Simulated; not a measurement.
# (LiCl)1(MgS)3 [001] superlattice, started as rocksalt type: phonon inputs changed

Which inputs matter for the phonons of (LiCl)1(MgS)3 [001] superlattice, started as rocksalt type, and which break the run?

Calculated with an electronic-structure code; DFT PBE, scalar-relativistic, plane waves, PAW.

The structure was built from a prototype and need not be the compound's stable phase.

### 1. The starting structure

It takes space group P4/mmm (No. 123, tetragonal). Conventional cell: a = 3.676 Å, b = 3.676 Å, c = 10.504 Å, α = 90.00°, β = 90.00°, γ = 90.00°. Nearest to Cl lie 4 Li at 2.60 Å and 2 Mg at 2.68 Å. Li has 4 Cl at 2.60 Å and 2 S at 2.61 Å nearest. Nearest to Mg lie 5 S at 2.57 to 2.60 Å and 1 Cl at 2.68 Å. Mg has 6 S at 2.60 to 2.65 Å nearest. S has 5 Mg at 2.60 to 2.65 Å and 1 Li at 2.61 Å nearest. Nearest to S lie 6 Mg at 2.57 to 2.60 Å. Farther neighbours and most contacts between anions are not listed.

As a file:

```cif
data_structure
_symmetry_space_group_name_H-M 'P4/mmm'
_symmetry_Int_Tables_number 123
_cell_length_a 3.6761
_cell_length_b 3.6761
_cell_length_c 10.5039
_cell_angle_alpha 90.000
_cell_angle_beta 90.000
_cell_angle_gamma 90.000
_cell_volume 141.94
loop_
_atom_site_label
_atom_site_type_symbol
_atom_site_symmetry_multiplicity
_atom_site_Wyckoff_symbol
_atom_site_fract_x
_atom_site_fract_y
_atom_site_fract_z
_atom_site_occupancy
Cl1 Cl 1 c 0.50000 0.50000 0.00000 1
Li1 Li 1 a 0.00000 0.00000 0.00000 1
Mg1 Mg 2 h 0.50000 0.50000 0.25529 1
Mg2 Mg 1 b 0.00000 0.00000 0.50000 1
S1 S 2 g 0.00000 0.00000 0.24816 1
S2 S 1 d 0.50000 0.50000 0.50000 1
```

### 2. Zone-centre response

The cell comes from relaxations at this level that are not shown. The zone centre is the only wavevector solved here; it holds the modes that light can see, as far as symmetry allows. The response to a homogeneous field gives the Born charges and the dielectric tensor, and its change with displacement the Raman tensors.

Input file input.yaml:

```yaml
crystal:
  lattice:
    - [2.5993610495, 2.5993610495, 0.0]
    - [-2.5993610495, 2.5993610495, 0.0]
    - [0.0, 0.0, 10.5039034463]
  atoms:
    - { symbol: Cl, position: [0.5, 0.5, 0.0] }
    - { symbol: Li, position: [0.0, 0.0, 0.0] }
    - { symbol: Mg, position: [0.5, 0.5, 0.2552928592] }
    - { symbol: Mg, position: [0.0, 0.0, 0.5] }
    - { symbol: Mg, position: [0.5, 0.5, 0.7447071408] }
    - { symbol: S, position: [0.0, 0.0, 0.2481599491] }
    - { symbol: S, position: [0.5, 0.5, 0.5] }
    - { symbol: S, position: [0.0, 0.0, 0.7518400509] }
kpoints:
  mp_grid: { grid: [8, 8, 2] }
hamiltonian:
  xc: pbe
scf:
  occupations: { method: fixed }
output:
  eigenvalues: true
phonons:
  method: dfpt
  dielectric: true
  rigid_motions: translations
  raman: true
```

Command:

```bash
$ dft run input.yaml --threads 4 --pin off --max-ram 14336MiB --backend cpu --events-out ev --progress --plain --runs-dir out
```

Numbers of over 12 decimals in the logs are rounded to 6 here.

The program printed:

```text
Engine: dft, aarch64-unknown-linux-gnu
Pseudopotentials: kind: paw
Pseudopotential: Cl, paw, valence charge 7, recommended cutoff 420 eV (normal), Cl.paw
Pseudopotential: Li, paw, valence charge 3, recommended cutoff 420 eV (normal), Li.paw
Pseudopotential: Mg, paw, valence charge 10, recommended cutoff 420 eV (normal), Mg.paw
Pseudopotential: S, paw, valence charge 6, recommended cutoff 420 eV (normal), S.paw
Functional definition: PBE
  parameter kappa = 0.804
  parameter beta = 0.066725
  exchange = pbe_x(kappa = kappa, mu = beta*pi^2/3)
  correlation = pbe_c(beta = beta)
Crystal: 8 atoms, lattice volume = 141.943 Å³
Basis set: ecut = 420 eV, 2811 PW (Γ), exchange–correlation on 50×50×144 points (8 copies of the dense FFT grid, shifted against one another)
Bands: 37, of which v1, the nominal top of the filled ones, is band 29 counted from 1 (28 counted from 0)
Symmetry: 16 space group operations
k-points: 42 of 128 (irreducible under 2 space group operations, time reversal used)
Non-local potential: Cl, projectors of the file, l = 0: 2, l = 1: 2, l = 2: 2
Non-local potential: Li, projectors of the file, l = 0: 3, l = 1: 2, l = 2: 1
Non-local potential: Mg, projectors of the file, l = 0: 3, l = 1: 2, l = 2: 1
Non-local potential: S, projectors of the file, l = 0: 2, l = 1: 2, l = 2: 2
PAW form: soft (Blöchl's): semilocal exchange-correlation on the pseudo side does not see the compensation charge
PAW one-centre angular grid: Cl, 110 points (default); XC on 64 Gauss nodes
PAW one-centre angular grid: Li, 110 points (default); XC on 64 Gauss nodes
PAW one-centre angular grid: Mg, 110 points (default); XC on 64 Gauss nodes
PAW one-centre angular grid: S, 110 points (default); XC on 64 Gauss nodes
Initial density: superposition of atomic densities (neutral atoms: chi_scale 0, normalization atom), corrected by the library's trained network
Initial wavefunctions: pseudopotential atomic-orbital guess
Functional: x = pbe(κ = 0.804, μ = 0.219515), c = pbe(β = 0.066725)
SCF iter   1: F=—  HF=-9773.905002 eV  |F-HF|=—  |Δ(HF+E_count)|=         —  Δρ=8.76e-4  dr2=5.71e-3  ethr=1.77e-3  ⟨swp⟩=4.6  Hψ=5495  notcnv=0  defer=214
preconditioner: auto → Resta (q_TF=auto, 2.350 Å⁻¹)  ε∞=3.7  [insulator: Δε(μ)=2.807 eV  Ē_g=10.804 eV  n_scr=26 (ndim 8)  ℏωp=17.6 eV  f_vac=0.000  ε∞_Penn≈3.7]
SCF iter   2: F=—  HF=-9773.900549 eV  |F-HF|=—  |Δ(HF+E_count)|=   4.45e-3  Δρ=3.84e-4  dr2=6.42e-4  ethr=9.85e-6  ⟨swp⟩=2.4  Hψ=2652  notcnv=0  defer=252
SCF iter   3: F=—  HF=-9773.900459 eV  |F-HF|=—  |Δ(HF+E_count)|=   8.95e-5  Δρ=1.66e-4  dr2=7.15e-5  ethr=1.11e-6  ⟨swp⟩=2.0  Hψ=1796  notcnv=0  defer=250
SCF iter   4: F=—  HF=-9773.900461 eV  |F-HF|=—  |Δ(HF+E_count)|=   1.87e-6  Δρ=5.45e-5  dr2=6.64e-6  ethr=1.23e-7  ⟨swp⟩=2.3  Hψ=2067  notcnv=0  defer=197
SCF iter   5: F=—  HF=-9773.900460 eV  |F-HF|=—  |Δ(HF+E_count)|=   1.75e-6  Δρ=1.50e-5  dr2=4.14e-7  ethr=1.14e-8  ⟨swp⟩=2.0  Hψ=2079  notcnv=0  defer=147
SCF iter   6: F=—  HF=-9773.900462 eV  |F-HF|=—  |Δ(HF+E_count)|=   2.34e-6  Δρ=2.59e-6  dr2=1.04e-8  ethr=7.13e-10  ⟨swp⟩=2.0  Hψ=2104  notcnv=0  defer=133
SCF iter   7: F=—  HF=-9773.900462 eV  |F-HF|=—  |Δ(HF+E_count)|=   4.93e-9  Δρ=6.94e-7  dr2=6.10e-10  ethr=1.79e-11  ⟨swp⟩=2.0  Hψ=2035  notcnv=0  defer=133
SCF iter   8: F=-9773.900462 eV  HF=-9773.900462 eV  |F-HF|=1.27e-11  |Δ(HF+E_count)|=  6.98e-10  Δρ=1.18e-7  dr2=2.32e-11  ethr=1.00e-12  ⟨swp⟩=14.4  Hψ=10099  notcnv=0
SCF 1 converged in 8 iterations: F = -9773.900462 eV  dr2 = 2.32e-11
  greatest PAW one-centre occupation: 1.000 electrons in one spin orbital (limit 2), on the Mg atom at site 3 (counted from 0), in its partial waves of l = 0
DFPT response loops at Γ: preconditioner auto → Resta (q_TF=auto, 2.350 Å⁻¹)  ε∞=4.6 (no band partly filled); β = 1.00, the filter's whole step (`scf.mixing.beta` (0.50) is not read by the response loops at its default; to damp them type it under 1.00, their step now; it binds the ground state too); Broyden in place of MSR1
── the response to a field inside a basis, on 10×10×6 k-points: an SCF that follows is theirs, and a resumed run solves both again ──
Bands: 30, of which v1, the nominal top of the filled ones, is band 29 counted from 1 (28 counted from 0)
k-points: 45
Initial density: handed on by an earlier stage of this run
Initial wavefunctions: pseudopotential atomic-orbital guess (no wavefunctions were taken with the density)
Eigensolver: Dense (45 Hₖ)
SCF iter   1: F=—  HF=-9773.841655 eV  |F-HF|=—  |Δ(HF+E_count)|=         —  Δρ=2.83e-4  dr2=2.51e-5  ethr=1.00e-1
preconditioner: auto → Resta (q_TF=auto, 2.350 Å⁻¹)  ε∞=4.6  [insulator: Δε(μ)=3.077 eV  Ē_g=9.297 eV  n_scr=26 (ndim 8)  ℏωp=17.6 eV  f_vac=0.000  ε∞_Penn≈4.6]
SCF iter   2: F=—  HF=-9773.841686 eV  |F-HF|=—  |Δ(HF+E_count)|=   3.07e-5  Δρ=1.52e-4  dr2=7.55e-6  ethr=4.32e-8
SCF iter   3: F=—  HF=-9773.841699 eV  |F-HF|=—  |Δ(HF+E_count)|=   1.32e-5  Δρ=8.73e-6  dr2=8.00e-8  ethr=1.30e-8
SCF iter   4: F=—  HF=-9773.841699 eV  |F-HF|=—  |Δ(HF+E_count)|=   2.29e-8  Δρ=1.86e-6  dr2=3.85e-9  ethr=1.38e-10
SCF iter   5: F=-9773.841699 eV  HF=-9773.841699 eV  |F-HF|=4.91e-11  |Δ(HF+E_count)|=   3.85e-9  Δρ=2.66e-7  dr2=9.71e-11  ethr=6.65e-12
SCF 1 converged in 5 iterations: F = -9773.841699 eV  dr2 = 9.71e-11
DFPT response loops at Γ: preconditioner auto → Resta (q_TF=auto, 2.350 Å⁻¹)  ε∞=4.4 (no band partly filled); β = 1.00, the filter's whole step (`scf.mixing.beta` (0.50) is not read by the response loops at its default; to damp them type it under 1.00, their step now; it binds the ground state too); Broyden in place of MSR1
DFPT response loops at Γ: mixed as the last ones told, above
WARN: field response: ε∞ stands inside a basis, on 10×10×6 points; the force constants stand on the 8×8×2 k-mesh, whose period is 12.88 times the interband length at k = (0.0000, 0.0000, 0.0000), direct gap 3.325 eV, under 14: take them and everything formed from them as unconverged, and compare with a denser kpoints.mp_grid
SCF converged after 8 iterations
Free energy (F): -9773.900462 eV
Harris-Foulkes:  -9773.900462 eV  (|F-HF|=1.27e-11)
Internal energy: -9773.900462 eV  (E = F + TS)
E sigma→0 (E₀):  -9773.900462 eV
Fermi energy:    5.336632 eV
--- Per-component energies (eV) ---
  E_band       = -1121.959198
  E_kinetic    = 738.190237
  E_local      = -5697.326705  (includes V_loc(G=0)·N_el)
  E_nonlocal   = 365.433718
  E_hartree    = 2049.950863
  E_xc         = -501.227425
  E_vxc        = -517.128706  (∫ρ·V_xc dr)
  E_paw        = -3359.789671  (= ΣΔE_a)
  E_vpaw       = -111.029630  (= ΣTr[D̂ρ^β])
[...]
-0.000000     4.806665     0.000000
        0.000000     0.000000     4.518891
  ε⁰ (static dielectric tensor: ions relaxed, cell fixed):
       15.490366     0.000000    -0.000000
        0.000000    15.490366    -0.000000
       -0.000000    -0.000000    17.000344
  ε⁰ − ε∞ (ionic part):
       10.683700     0.000000    -0.000000
        0.000000    10.683700    -0.000000
       -0.000000    -0.000000    12.481454
  softest optical mode at Γ: 101.83 cm⁻¹; the repairs (sum rule, projections) moved no ω² at Γ by more than (7.52 cm⁻¹)²
  Born effective charges Z* (e; rows j = field, columns β = displacement):
    site 0:
        -1.20973    0.00000    0.00000
        -0.00000   -1.20973    0.00000
         0.00000    0.00000   -2.06736
    site 1:
         1.13053    0.00000    0.00000
         0.00000    1.13053    0.00000
         0.00000    0.00000    1.51576
    site 2:
         2.39562    0.00000    0.00000
        -0.00000    2.39562    0.00000
        -0.00000   -0.00000    2.16848
    site 3:
         2.33644   -0.00000    0.00000
        -0.00000    2.33644    0.00000
         0.00000    0.00000    1.92134
    site 4:
         2.39562    0.00000    0.00000
        -0.00000    2.39562    0.00000
         0.00000    0.00000    2.16848
    site 5:
        -2.38222    0.00000    0.00000
         0.00000   -2.38222   -0.00000
        -0.00000   -0.00000   -1.88142
    site 6:
        -2.28406   -0.00000    0.00000
        -0.00000   -2.28406    0.00000
         0.00000    0.00000   -1.94386
    site 7:
        -2.38222    0.00000   -0.00000
         0.00000   -2.38222    0.00000
         0.00000    0.00000   -1.88142
  Z* charge neutrality: 1.172e-2 e pre-enforcement
  solved inside a basis spanned on kpoints, on 10×10×6 k-points transformed towards the longest dipole: ε∞ is read to err by 1.7e-2, Z* by 1.3e-2 e (field_mesh: kpoints solves on kpoints); Z* is corrected for what the basis lacks
  Raman tensors (in the event stream and the table raman_tensors.tsv): an entry may err by 1.1e-1 Å², one of the second-order susceptibility by 5.1e-19 pm/V (basis, points and sum rule); their sum over the sites missed zero by 1.110e-16 Å² ahead of its enforcement
  optical modes at Γ without the LO–TO term, one row a degenerate level:
      ω (cm⁻¹)  modes    IR ((D/Å)²/amu)  static Raman (Å⁴/amu)  depolarisation
        101.83      2             0.0000                 0.0606           0.750
        106.12      2             0.4891                 0.0000               —
        127.79      2             0.7514                 0.0000               —
        153.79      1             9.7080                 0.0000               —
        173.80      2            12.0175                 0.0000               —
        183.98      1             0.0000                12.1420           0.060
        184.07      1             0.1134                 0.0000               —
        221.67      1            19.9206                 0.0000               —
        238.43      2            53.1412                 0.0000               —
        244.33      2             0.0000                 0.4604           0.750
        259.04      2             0.0004                 0.0000               —
        266.54      1             0.5772                 0.0000               —
        290.83      1             0.0000                 1.5185           0.000
        322.32      1             0.3447                 0.0000               —
  optical modes at Γ + LO–TO along q̂ = [1.0000, 0.0000, 0.0000]:
      ω (cm⁻¹)  modes    IR ((D/Å)²/amu)  static Raman (Å⁴/amu)  depolarisation
        101.83      2             0.0000                 0.0606           0.750
        106.12      1             0.2445                 0.0000               —
        107.00      1             0.0147                 0.0000               —
        127.79      1             0.3757                 0.0000               —
        128.85      1             0.0201                 0.0000               —
        153.79      1             9.7080                 0.0000               —
        173.80      1             6.0088                 0.0000               —
        183.98      1             0.0000                12.1420           0.060
        184.07      1             0.1134                 0.0000               —
        185.21      1             0.2484                 0.0000               —
        221.67      1            19.9206                 0.0000               —
        238.43      1            26.5706                 0.0000               —
        244.33      2             0.0000                 0.4604           0.750
        259.04      1             0.0000                 0.0000               —
        259.04      1             0.0002                 0.0000               —
        266.54      1             0.5772                 0.0000               —
        290.83      1             0.0000                 1.5185           0.000
        322.32      1             0.3447                 0.0000               —
        395.07      1            32.9167                 0.0000               —
  optical modes at Γ + LO–TO along q̂ = [0.0000, 1.0000, 0.0000]:
      ω (cm⁻¹)  modes    IR ((D/Å)²/amu)  static Raman (Å⁴/amu)  depolarisation
        101.83      2             0.0000                 0.0606           0.750
        106.12      1             0.2445                 0.0000               —
        107.00      1             0.0147                 0.0000               —
        127.79      1             0.3757                 0.0000               —
        128.85      1             0.0201                 0.0000               —
        153.79      1             9.7080                 0.0000               —
        173.80      1             6.0088                 0.0000               —
        183.98      1             0.0000                12.1420           0.060
        184.07      1             0.1134                 0.0000               —
        185.21      1             0.2484                 0.0000               —
        221.67      1            19.9206                 0.0000               —
        238.43      1            26.5706                 0.0000               —
        244.33      2             0.0000                 0.4604           0.750
        259.04      1             0.0000                 0.0000               —
        259.04      1             0.0002                 0.0000               —
        266.54      1             0.5772                 0.0000               —
        290.83      1             0.0000                 1.5185           0.000
        322.32      1             0.3447                 0.0000               —
        395.07      1            32.9167                 0.0000               —
  optical modes at Γ + LO–TO along q̂ = [0.0000, 0.0000, 1.0000]:
      ω (cm⁻¹)  modes    IR ((D/Å)²/amu)  static Raman (Å⁴/amu)  depolarisation
        101.83      2             0.0000                 0.0606           0.750
        106.12      2             0.4891                 0.0000               —
        127.79      2             0.7514                 0.0000               —
        173.80      2            12.0175                 0.0000               —
        174.60      1             0.3284                 0.0000               —
        183.98      1             0.0000                12.1420           0.060
        184.50      1             0.0198                 0.0000               —
        238.43      2            53.1412                 0.0000               —
        244.33      2             0.0000                 0.4604           0.750
        259.04      2             0.0004                 0.0000               —
        265.24      1             0.0713                 0.0000               —
        290.83      1             0.0000                 1.5185           0.000
        319.85      1             0.6174                 0.0000               —
        382.60      1            29.6272                 0.0000               —
```

Run time: 7.2 min. Hardware: 4 threads of Arm Neoverse V1, shared host; peak memory 2.3 GiB.

A gap read on the k-mesh alone can miss the band edges.

Numbers from this step:

```
gap on the k-mesh                                       : 2.831 eV
volume per atom                                         : 17.74 Å³
sum-rule residual before enforcement                    : 0.001372 eV/Å²
miss of the charge sum rule                             : 0.01172 e
estimated error of the dielectric tensor                : 0.01694
estimated error of the Born charges                     : 0.01298 e
point group                                             : 4/mmm
highest optical mode at the zone centre (no LO-TO term) : 322.3 cm⁻¹
lowest optical zone-centre mode                         : 101.8 cm⁻¹
mean high-frequency dielectric constant                 : 4.711
largest Born charge (third of the trace)                : 2.320 e
mean static dielectric constant                         : 15.99
top of the zone-centre spectrum with the field          : 395.1 cm⁻¹
```

Without the LO-TO term. Patterns of degenerate modes are one choice out of their space. The modes at Γ (shares of kinetic energy by element, %):

| mode | frequency (cm⁻¹) | symmetry | Cl % | Li % | Mg % | S % |
| --- | --- | --- | --- | --- | --- | --- |
| 1 | 0.0 | acoustic | 17 | 3 | 34 | 45 |
| 2 | 0.0 | acoustic | 17 | 3 | 34 | 45 |
| 3 | 0.0 | acoustic | 17 | 3 | 34 | 45 |
| 4 | 101.8 | Eg | 0 | 0 | 54 | 46 |
| 5 | 101.8 | Eg | 0 | 0 | 54 | 46 |
| 6 | 106.1 | Eu | 62 | 6 | 16 | 16 |
| 7 | 106.1 | Eu | 62 | 6 | 16 | 16 |
| 8 | 127.8 | Eu | 10 | 1 | 54 | 35 |
| 9 | 127.8 | Eu | 10 | 1 | 54 | 35 |
| 10 | 153.8 | A2u | 55 | 1 | 36 | 8 |
| 11 | 173.8 | Eu | 10 | 89 | 0 | 0 |
| 12 | 173.8 | Eu | 10 | 89 | 0 | 0 |
| 13 | 184.0 | A1g | 0 | 0 | 42 | 58 |
| 14 | 184.1 | A2u | 9 | 3 | 70 | 18 |
| 15 | 221.7 | A2u | 2 | 55 | 11 | 32 |
| 16 | 238.4 | Eu | 1 | 0 | 53 | 46 |
| 17 | 238.4 | Eu | 1 | 0 | 53 | 46 |
| 18 | 244.3 | Eg | 0 | 0 | 46 | 54 |
| 19 | 244.3 | Eg | 0 | 0 | 46 | 54 |
| 20 | 259.0 | Eu | 0 | 0 | 42 | 57 |
| 21 | 259.0 | Eu | 0 | 0 | 42 | 57 |
| 22 | 266.5 | A2u | 12 | 7 | 29 | 52 |
| 23 | 290.8 | A1g | 0 | 0 | 58 | 42 |
| 24 | 322.3 | A2u | 5 | 30 | 20 | 45 |

Displacements in mode 5 (101.8 cm⁻¹), the largest set to 1:
```
Cl1  0.00  0.00  0.00
Li2  0.00  0.00  0.00
Mg3  1.00  0.03  0.00
Mg4  0.00  0.00  0.00
Mg5 -1.00 -0.03  0.00
S6   0.80  0.02  0.00
S7   0.00  0.00  0.00
S8  -0.80 -0.02  0.00
```

Displacements in mode 13 (184.0 cm⁻¹), the largest set to 1:
```
Cl1  0.00  0.00  0.00
Li2  0.00  0.00  0.00
Mg3  0.00  0.00  0.98
Mg4  0.00  0.00  0.00
Mg5  0.00  0.00 -0.98
S6   0.00  0.00  1.00
S7   0.00  0.00  0.00
S8   0.00  0.00 -1.00
```

Before it was imposed, the acoustic sum rule was missed by 0.0014 eV/Å² and the charge sum rule by 0.012 e. Small misses are needed for a sound result but don't prove that mesh and cutoff are converged. The lowest optical mode is real, 102 cm⁻¹.

The log warns of the k mesh: “the force constants stand on the 8×8×2 k-mesh, whose period is 12.88 times the interband length at k = (0.0000, 0.0000, 0.0000), direct gap 3.325 eV, under 14: take them and everything formed from them as unconverged”.

[end of part 1 of 2]

[Logs are printed without paths, hosts, clocks, repeated set-up lines and the standing remarks that a program may print on its own settings, such as how far it seeks lower states.]

[Hosts, paths, dates, database ids (printed as entryN), source tags and the programs' standing remarks are cut or masked in the printed files.]
